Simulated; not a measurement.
# Phonon-limited resistivity of LaS (Fm-3m), part 3 of 4

The plan: relax LaS (Fm-3m), check its phonons, and, if the lattice is stable, compute its Eliashberg function and ρ(T).

DFT PBEsol, scalar-relativistic, plane waves, PAW.

So far, coupling constant λ: step 4 (coupling and resistivity: q 2×2×2, k 6×6×6, scattering 8×8×8) 0.398. Also resistivity at 300 K (μΩ cm): step 4 15.4. The relaxed cell has a = 5.806 Å (conventional setting).

### Step 5. Coupling and resistivity: q 2×2×2, k 6×6×6, scattering 12×12×12

The next rung changes the scattering mesh, which samples the Fermi surface; the phonon self-energy between the q points, now taken in.

The input, input.yaml:

```yaml
crystal:
  lattice:
    - [0.0, 2.9028275455, 2.9028275455]
    - [2.9028275455, 0.0, 2.9028275455]
    - [2.9028275455, 2.9028275455, 0.0]
  atoms:
    - { symbol: La, position: [0.0, 0.0, 0.0] }
    - { symbol: S, position: [0.5, 0.5, 0.5] }
kpoints:
  mp_grid: { grid: [6, 6, 6] }
hamiltonian:
  xc: pbesol
scf:
  occupations: { method: methfessel_paxton, width: 0.2 }
output:
  eigenvalues: true
phonons:
  method: dfpt
  qmesh: [2, 2, 2]
  temperatures: { t_max: 1000, t_step: 50 }
  qpath:
    path:
      - [[0.0, 0.0, 0.0], [0.5, 0.0, 0.5], [0.625, 0.25, 0.625]]
      - [[0.375, 0.375, 0.75], [0.0, 0.0, 0.0], [0.5, 0.5, 0.5], [0.5, 0.25, 0.75], [0.5, 0.0, 0.5]]
    npoints: 10
  electrical_resistivity:
    mesh: [12, 12, 12]
    temperatures: [20.0, 50.0, 77.0, 100.0, 150.0, 200.0, 300.0, 400.0, 600.0, 800.0]
  superconductivity: { mesh: [12, 12, 12] }
```

Launch:

```console
$ dft run input.yaml --threads 4 --pin off --max-ram 10240MiB --backend cpu --events-out ev --progress --plain --runs-dir out
```

Numbers of over 12 decimals in the logs are rounded to 6 here.

Output:

```text
[...]
Crystal: 2 atoms, lattice volume = 48.921 Å³
Basis set: ecut = 420 eV, 941 PW (Γ), exchange–correlation on 60×60×60 points (8 copies of the dense FFT grid, shifted against one another)
Bands: 13, of which v1, the nominal top of the filled ones, is band 9 counted from 1 (8 counted from 0)
Symmetry: 48 space group operations
k-points: 16 of 216
[...]
gaps at the Fermi level over the full bandwidth under μ* = 0.1, 0.087 K: 0.021 to 0.068 meV
[...]
not converged in the mesh (λ, the transition temperature): between neighbouring meshes, the two finest first, λ moves by 13.66 % and 28.84 % and the anisotropic transition temperature over the full bandwidth at μ* = 0.13 by (not known) and nothing (neither mesh has one); converged means that the two finest part by at most 2.00 % and 5.00 %
  vibrations of 8 cells: unjudged by the run; compare a larger repeat
[...]
[key lines of the parts left out:]
SCF converged after 8 iterations
Free energy (F): -7050.680301 eV
Fermi energy:    12.012089 eV
```

Run time: 54 s. Hardware: 4 threads of Arm Neoverse V2, shared host; peak memory 1.4 GiB.

This step gave:

- resistivity at 300 K: 14.89 μΩ cm
- coupling constant λ: 0.3554
- density of states at the Fermi level: 0.568 states/eV a spin and cell
- log mean phonon energy ħω_log: 15.44 meV
- transport coupling constant λ_tr: 0.4117, 0.4117, 0.4117 (xx, yy, zz)
- Drude plasma energy: 5.658, 5.658, 5.658 eV (xx, yy, zz)
- resistivity times mean free path: 12.14, 12.14, 12.14 × 10⁻¹⁶ Ω m² (xx, yy, zz)
- second-moment phonon energy ħω₂: 19.00 meV
- coupling λ by branch: 0.0479, 0.0555, 0.168, 0.0234, 0.0236, 0.0374 (branches by rank of frequency)

Resistivity, by row:

| T (K) | ρ_xx (μΩ cm) | ρ_yy | ρ_zz | ρ by Ziman's lowest order, mean | ρ by relaxation times, mean | within 2 % of the coarser mesh |
| --- | --- | --- | --- | --- | --- | --- |
| 20 | 0.01435 | 0.01435 | 0.01435 | 0.03348 | 0.01588 | no |
| 50 | 0.8456 | 0.8456 | 0.8456 | 1.068 | 0.7816 | no |
| 77 | 2.328 | 2.328 | 2.328 | 2.541 | 2.068 | no |
| 100 | 3.684 | 3.684 | 3.684 | 3.882 | 3.264 | no |
| 150 | 6.624 | 6.624 | 6.624 | 6.815 | 5.897 | no |
| 200 | 9.461 | 9.461 | 9.461 | 9.677 | 8.451 | no |
| 300 | 14.89 | 14.89 | 14.89 | 15.2 | 13.33 | no |
| 400 | 20.13 | 20.13 | 20.13 | 20.55 | 18.03 | no |
| 600 | 30.3 | 30.3 | 30.3 | 30.95 | 27.13 | no |
| 800 | 40.19 | 40.19 | 40.19 | 41.1 | 35.95 | no |

By its own test the run is not converged in the mesh. λ = 0.355 and 14.9 μΩ cm at 300 K, against 0.398 and 15.4 in the run with q 2×2×2, k 6×6×6, scattering 8×8×8 (-10.8 % and -3.4 %). The run's own test puts 30 % between its two finest meshes on the component of the resistivity at 300 K that moves most, more than that change. By the run's own test λ moves by 14 % between its two finest scattering meshes.

### Step 6. Coupling and resistivity: 0.1 electrons added a cell on a uniform background

Added charge moves the Fermi level through the bands.

input.yaml, as its differences from that of step 5:

```diff
@@ -8,2 +8,3 @@
     - { symbol: S, position: [0.5, 0.5, 0.5] }
+total_charge: -0.1
 kpoints:
@@ -26,4 +27,4 @@
   electrical_resistivity:
-    mesh: [12, 12, 12]
+    mesh: [8, 8, 8]
     temperatures: [20.0, 50.0, 77.0, 100.0, 150.0, 200.0, 300.0, 400.0, 600.0, 800.0]
-  superconductivity: { mesh: [12, 12, 12] }
+  electron_occupations: "off"
```

Output:

```text
[...]
Crystal: 2 atoms, lattice volume = 48.921 Å³
Basis set: ecut = 420 eV, 941 PW (Γ), exchange–correlation on 60×60×60 points (8 copies of the dense FFT grid, shifted against one another)
Bands: 13, of which v1, the nominal top of the filled ones, is band 9 counted from 1 (8 counted from 0)
Symmetry: 48 space group operations
k-points: 16 of 216
[...]
SCF iter   1: F=—  HF=-7049.489576 eV  |F-HF|=—  |Δ(HF+E_count)|=         —  Δρ=6.73e-3  dr2=3.49e-2  ethr=1.77e-3  ⟨swp⟩=5.0  Hψ=2277  notcnv=0
[...]
SCF iter   8: F=-7049.475174 eV  HF=-7049.475174 eV  |F-HF|=2.73e-12  |Δ(HF+E_count)|=  3.27e-11  S|Δr|=    0.00e0  Δρ=4.54e-8  dr2=6.96e-13  ethr=1.00e-12  ⟨swp⟩=9.4  Hψ=1257  notcnv=0
SCF 1 converged in 8 iterations: F = -7049.475174 eV  dr2 = 6.96e-13
[...]
Bands: 17, of which v1, the nominal top of the filled ones, is band 9 counted from 1 (8 counted from 0)
SCF iter   1: F=—  HF=-7049.489576 eV  |F-HF|=—  |Δ(HF+E_count)|=         —  Δρ=6.73e-3  dr2=3.49e-2  ethr=1.77e-3  ⟨swp⟩=5.0  Hψ=1246  notcnv=0
[...]
SCF iter   8: F=-7049.475174 eV  HF=-7049.475174 eV  |F-HF|=9.09e-13  |Δ(HF+E_count)|=  2.27e-11  S|Δr|=    0.00e0  Δρ=4.52e-8  dr2=7.02e-13  ethr=1.00e-12  ⟨swp⟩=2.8  Hψ=526  notcnv=0
SCF 2 converged in 8 iterations: F = -7049.475174 eV  dr2 = 7.02e-13
[...]
SCF converged after 8 iterations
[...]
Free energy (F): -7049.475174 eV
[...]
Internal energy: -7049.474349 eV  (E = F + TS)
E sigma→0 (E₀):  -7049.474968 eV
Entropy (-TS):   -0.000826 eV (-0.413 meV/atom)
Fermi energy:    12.088803 eV
[...]
--- Band table (eV; the first three rows and the last of 16) ---
  k-point 0: bands = [... 5 lower, 8.6551, 8.6551, 8.6551, 12.0499, 12.0499, 12.0499, 13.0671, 13.0671, ... 4 higher]
  k-point 1: bands = [... 5 lower, 7.8070, 8.1329, 8.1329, 11.9971, 12.4451, 12.4451, 13.5760, 13.5760, ... 4 higher]
  k-point 2: bands = [... 5 lower, 6.5722, 7.3910, 7.3910, 12.4637, 13.2236, 13.2236, 13.8444, 13.8444, ... 4 higher]
  k-point 15: bands = [... 5 lower, 7.4653, 8.2160, 8.2642, 11.2631, 13.2329, 13.7486, 13.8174, 13.8364, ... 4 higher]
[...]
ASR residual: 2.062e-5 → 0.000e0 eV/Å²; symmetrization residual: 1.006e-9 eV/Å²
  ASR residual per site (eV/Å²): 2.46e-7 2.06e-5
  Γ frequencies (cm⁻¹): 0.00 0.00 0.00 265.95 265.95 265.95
--- Phonons (arbitrary-q DFPT): 3 irreducible q on the 2×2×2 mesh ---
[...]
interpolated dispersion: 62 rows × 6 modes
[...]
--- Electrical resistivity: potentials and phonons of a 2×2×2 supercell ---
[...]
at the Fermi level of each mesh (of a tensor a third of its trace):
[...]
8×8×8                     0.5479              5.4930    0.3360    0.3895          15.198
          4×4×4                     0.6342              5.4966    0.3603    0.4336          15.105
  resistivity on the deck's mesh, µΩ·cm:
[...]
20.00     1.8154e-2             yes     1.8154e-2     1.8154e-2     1.8154e-2       3.7303e-2         2.0837e-2
     50.00     8.6892e-1              no     8.6892e-1     8.6892e-1     8.6892e-1        1.0866e0         8.1718e-1
     77.00      2.4068e0              no      2.4068e0      2.4068e0      2.4068e0        2.6398e0          2.1682e0
    100.00      3.8865e0              no      3.8865e0      3.8865e0      3.8865e0        4.1246e0          3.4880e0
    150.00      7.2516e0             yes      7.2516e0      7.2516e0      7.2515e0        7.4963e0          6.5377e0
    200.00      1.0581e1             yes      1.0581e1      1.0581e1      1.0581e1        1.0826e1          9.5764e0
    300.00      1.6843e1             yes      1.6843e1      1.6843e1      1.6843e1        1.7120e1          1.5283e1
    400.00      2.2599e1              no      2.2599e1      2.2599e1      2.2599e1        2.2978e1          2.0495e1
    600.00      3.3165e1              no      3.3165e1      3.3165e1      3.3165e1        3.3869e1          2.9991e1
    800.00      4.3095e1              no      4.3095e1      4.3095e1      4.3095e1        4.4174e1          3.8876e1
[...]
vibrations of 8 cells: unjudged by the run; compare a larger repeat
[...]
```

Run time: 19 s. Hardware: 4 threads; peak memory 0.36 GiB; 65 s of CPU time.

Numbers from this step:

- zero point energy: 0.06524 eV/cell
- highest frequency, solved or plainly interpolated: 266.5 cm⁻¹
- Debye temperature (second moment): 359 K
- resistivity at 300 K: 16.84 μΩ cm
- coupling constant λ: 0.336
- density of states at the Fermi level: 0.5479 states/eV a spin and cell
- log mean phonon energy ħω_log: 15.2 meV
- transport coupling constant λ_tr: 0.3895, 0.3895, 0.3895 (xx, yy, zz)
- Drude plasma energy: 5.493, 5.493, 5.493 eV (xx, yy, zz)
- resistivity times mean free path: 13, 13, 13 × 10⁻¹⁶ Ω m² (xx, yy, zz)
- second-moment phonon energy ħω₂: 18.87 meV, from the broadened α²F curve
- coupling λ by branch: 0.0924, 0.0834, 0.0791, 0.0251, 0.0276, 0.0284 (branches by rank of frequency)

The Eliashberg function α²F has structure finer than the step of the table below, so its rows give means over 1 meV, whole bins alone (the curve runs from 0.129 to 32.9 meV). Peaks (meV: height): α²F 13.3: 0.461, 14.3: 0.591, 30.8: 0.557, 31.6: 0.870; α²F tr 12.3: 0.490, 13.3: 0.586, 14.3: 0.746, 30.8: 0.644, 31.6: 0.921, 32.4: 0.624.

Eliashberg function α²F against phonon energy; means over each step:

| phonon energy (meV) | α²F | α²F tr |
| --- | --- | --- |
| 1 | 0 | 0 |
| 2 | 8.9e-5 | 0 |
| 3 | 4.3e-4 | 6.7e-5 |
| 4 | 0.00172 | 3.7e-4 |
| 5 | 0.00643 | 0.00174 |
| 6 | 0.00892 | 0.00361 |
| 7 | 0.0167 | 0.00892 |
| 8 | 0.0256 | 0.0179 |
| 9 | 0.0439 | 0.0373 |
| 10 | 0.0798 | 0.0800 |
| 11 | 0.186 | 0.218 |
| 12 | 0.330 | 0.444 |
| 13 | 0.349 | 0.442 |
| 14 | 0.408 | 0.528 |
| 15 | 0.0820 | 0.0973 |
| 16 | 0 | 0 |
| 17 | 0 | 0 |
| 18 | 0 | 0 |
| 19 | 0 | 0 |
| 20 | 0 | 0 |
| 21 | 0 | 0 |
| 22 | 0 | 0 |
| 23 | 0 | 0 |
| 24 | 0 | 0 |
| 25 | 0 | 0 |
| 26 | 0 | 0 |
| 27 | 0 | 0 |
| 28 | 0 | 0 |
| 29 | 0 | 0 |
| 30 | 0.0491 | 0.0531 |
| 31 | 0.457 | 0.519 |
| 32 | 0.592 | 0.603 |

By its own test the run is not converged in the mesh. λ = 0.336 and 16.8 μΩ cm at 300 K, against 0.398 and 15.4 in the run with q 2×2×2, k 6×6×6, scattering 8×8×8 (-15.7 % and +9.2 %).

### Step 7. Resistivity: q 3×3×3, k 9×9×9, scattering 12×12×12

The next rung changes the q mesh, which sets the reach of the force constants and couplings; the k mesh of the density and its response.

input.yaml, the sections that differ from step 6:

```yaml
kpoints:
  mp_grid: { grid: [9, 9, 9] }
phonons:
  method: dfpt
  qmesh: [3, 3, 3]
  temperatures: { t_max: 1000, t_step: 50 }
  qpath:
    path:
      - [[0.0, 0.0, 0.0], [0.5, 0.0, 0.5], [0.625, 0.25, 0.625]]
      - [[0.375, 0.375, 0.75], [0.0, 0.0, 0.0], [0.5, 0.5, 0.5], [0.5, 0.25, 0.75], [0.5, 0.0, 0.5]]
    npoints: 10
  electrical_resistivity:
    mesh: [12, 12, 12]
    temperatures: [20.0, 50.0, 77.0, 100.0, 150.0, 200.0, 300.0, 400.0, 600.0, 800.0]
  superconductivity: { mesh: [12, 12, 12] }
# crystal, hamiltonian, scf, output: as in step 6
# total_charge: removed
```

Output:

```text
[...]
Crystal: 2 atoms, lattice volume = 48.921 Å³
Basis set: ecut = 420 eV, 941 PW (Γ), exchange–correlation on 60×60×60 points (8 copies of the dense FFT grid, shifted against one another)
Bands: 13, of which v1, the nominal top of the filled ones, is band 9 counted from 1 (8 counted from 0)
Symmetry: 48 space group operations
k-points: 35 of 729
[...]
none_found: no transition down to 0.1 K
[...]
not converged in the mesh (λ): between neighbouring meshes, the two finest first, λ moves by 13.68 % and 29.62 % and the anisotropic transition temperature over the full bandwidth at μ* = 0.13 by nothing (neither mesh has one) and nothing (neither mesh has one); converged means that the two finest part by at most 2.00 % and 5.00 %
  vibrations of 27 cells: unjudged by the run; compare a larger repeat
[...]
[key lines of the parts left out:]
SCF converged after 9 iterations
Free energy (F): -7050.661300 eV
Fermi energy:    11.900403 eV
```

It took 3.1 min on 4 threads; peak memory 3.7 GiB; 12 min of CPU time.

This step gave:

* zero point energy: 0.06593 eV/cell
* highest frequency, solved or plainly interpolated: 267.6 cm⁻¹
* Debye temperature (second moment): 362 K
* resistivity at 300 K: 14.98 μΩ cm
* coupling constant λ: 0.345
* density of states at the Fermi level: 0.5675 states/eV a spin and cell
* log mean phonon energy ħω_log: 15.36 meV
* transport coupling constant λ_tr: 0.4151, 0.4151, 0.4151 (xx, yy, zz)
* Drude plasma energy: 5.661, 5.661, 5.661 eV (xx, yy, zz)
* resistivity times mean free path: 12.14, 12.14, 12.14 × 10⁻¹⁶ Ω m² (xx, yy, zz)
* second-moment phonon energy ħω₂: 19.02 meV
* coupling λ by branch: 0.0701, 0.0727, 0.12, 0.0235, 0.022, 0.0367 (branches by rank of frequency)

By its own test the run is not converged in the mesh. λ = 0.345 and 15.0 μΩ cm at 300 K, against 0.355 and 14.9 in the run with q 2×2×2, k 6×6×6, scattering 12×12×12 (-2.9 % and +0.6 %). By the run's own test λ moves by 14 % between its two finest scattering meshes.

### Step 8. Resistivity: q 4×4×4, k 12×12×12, scattering 16×16×16

The next rung changes the q mesh, which sets the reach of the force constants and couplings; the k mesh of the density and its response; the scattering mesh, which samples the Fermi surface.

input.yaml, the sections that differ from step 7:

```yaml
kpoints:
  mp_grid: { grid: [12, 12, 12] }
phonons:
  method: dfpt
  qmesh: [4, 4, 4]
  temperatures: { t_max: 1000, t_step: 50 }
  qpath:
    path:
      - [[0.0, 0.0, 0.0], [0.5, 0.0, 0.5], [0.625, 0.25, 0.625]]
      - [[0.375, 0.375, 0.75], [0.0, 0.0, 0.0], [0.5, 0.5, 0.5], [0.5, 0.25, 0.75], [0.5, 0.0, 0.5]]
    npoints: 10
  electrical_resistivity:
    mesh: [16, 16, 16]
    temperatures: [20.0, 50.0, 77.0, 100.0, 150.0, 200.0, 300.0, 400.0, 600.0, 800.0]
  superconductivity: { mesh: [16, 16, 16] }
# crystal, hamiltonian, scf, output: as in step 7
```

Output:

```text
[...]
Crystal: 2 atoms, lattice volume = 48.921 Å³
Basis set: ecut = 420 eV, 941 PW (Γ), exchange–correlation on 60×60×60 points (8 copies of the dense FFT grid, shifted against one another)
Bands: 13, of which v1, the nominal top of the filled ones, is band 9 counted from 1 (8 counted from 0)
Symmetry: 48 space group operations
k-points: 72 of 1728
[...]
0.14      0.032         0.032    none_found    none_found    none_found    none_found     none_found
      0.16      0.007         0.008    none_found    none_found    none_found    none_found     none_found
      0.20      0.000         0.000    none_found    none_found    none_found    none_found     none_found
  none_found: no transition down to 0.1 K
[...]
vibrations of 64 cells: unjudged by the run; compare a larger repeat
[...]
[key lines of the parts left out:]
SCF converged after 8 iterations
Free energy (F): -7050.655120 eV
Fermi energy:    11.886679 eV
```

Run time: 13 min. Hardware: 4 threads; peak memory 8.2 GiB; 49 min of CPU time.

Numbers from this step:

| Property | Result |
| --- | --- |
| zero point energy | 0.06543 eV/cell |
| highest frequency, solved or plainly interpolated | 269 cm⁻¹ |
| Debye temperature (second moment) | 360 K |
| resistivity at 300 K | 13.95 μΩ cm |
| coupling constant λ | 0.3329 |
| density of states at the Fermi level | 0.5642 states/eV a spin and cell |
| log mean phonon energy ħω_log | 15.57 meV |
| transport coupling constant λ_tr | 0.3928, 0.3928, 0.3928 (xx, yy, zz) |
| Drude plasma energy | 5.754, 5.754, 5.754 eV (xx, yy, zz) |
| resistivity times mean free path | 11.69, 11.69, 11.69 × 10⁻¹⁶ Ω m² (xx, yy, zz) |
| second-moment phonon energy ħω₂ | 19.22 meV |
| coupling λ by branch | 0.0492, 0.0596, 0.143, 0.0225, 0.0222, 0.0368 (branches by rank of frequency) |

(Continued in part 4 of 4.)

[Logs are printed without paths, hosts, clocks, repeated set-up lines and the standing remarks that a program may print on its own settings, such as how far it seeks lower states.]

[Hosts, paths, dates, database ids (printed as entryN), source tags and the programs' standing remarks are cut or masked in the printed files.]
